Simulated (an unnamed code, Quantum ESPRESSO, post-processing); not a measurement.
Entries from a set of simulations; values are calculated unless marked as measured.

## Ballistic transmission: C2 chain between two Ir chains

The cell holds 16 atoms: 14 Ir and 2 C. Cell: a = 7.500 Å, b = 7.500 Å, c = 34.647 Å, α = 90.0°, β = 90.0°, γ = 90.0°. Regions: left lead, 7 atoms (7 Ir); channel, 2 atoms (2 C); right lead, 7 atoms (7 Ir). Vacuum lies along a and b. The structure is stacked along c, and the current runs across the ab planes.

```
method                                                     : plane-wave DFT, LDA, GBRV ultrasoft pseudopotentials (and 3 further levels or steps)
program                                                    : Quantum ESPRESSO 7.5, the unnamed code and post-processing
settings of one run                                        : cutoff 34 Ry, smearing, Marzari-Vanderbilt smearing, smearing width 0.01 Ry, SCF threshold 1.00e-7 Ry, gbrv-lda-1.5 potentials, 1×1×3 k-mesh, mpi ranks 4, pools 1, omp threads 1
notes                                                      : The program’s warnings: large negative density. pwcond’s lead, cut out of the junction cell, has fewer channels than the unnamed code’s near -2 eV, so its T is in doubt there. The geometry is as built, not relaxed, and the leads are short. The chain ran without spin polarisation; chains of d metals can be magnetic. Spin-orbit coupling is left out; depending on the atoms that carry the levels of interest, it can split and shift them by tenths of an eV to an eV or more.
conductance from T at the Fermi level, a cell (G₀ = 2e²/h) : 2.18 G₀
lead channels per spin                                     : 6.00
the same conductance by unnamed                            : 2.17 G₀
```

The junction conducts 2.18 G₀ a cell at the Fermi level (LDA, GBRV ultrasoft). At the Fermi level the junction passes 36 % of what the leads offer.

Measured cost of this study's runs, whether or not they are used above (LDA, Ir7C, 16 atoms), on shared hosts:

| program | run | k-mesh | cutoff | hardware | runs | wall time |
| --- | --- | --- | --- | --- | --- | --- |
| unnamed code | SCF and transmission | 1×1×4 | 420 eV | 4 threads of Arm Neoverse V2 | 1 | 42 s |

Each time is that of one step. Some steps read the files of earlier runs, which need not all be listed here.

[Logs are printed without paths, hosts, clocks, repeated set-up lines and the standing remarks that a program may print on its own settings, such as how far it seeks lower states.]

[Hosts, paths, dates, database ids (printed as entryN), source tags and the programs' standing remarks are cut or masked in the printed files.]

[Maps of the electrostatic potential energy from the unnamed code leave out the sawtooth potential of an applied field or a dipole correction, so their vacuum need not be flat; planar profiles and work functions include it.]
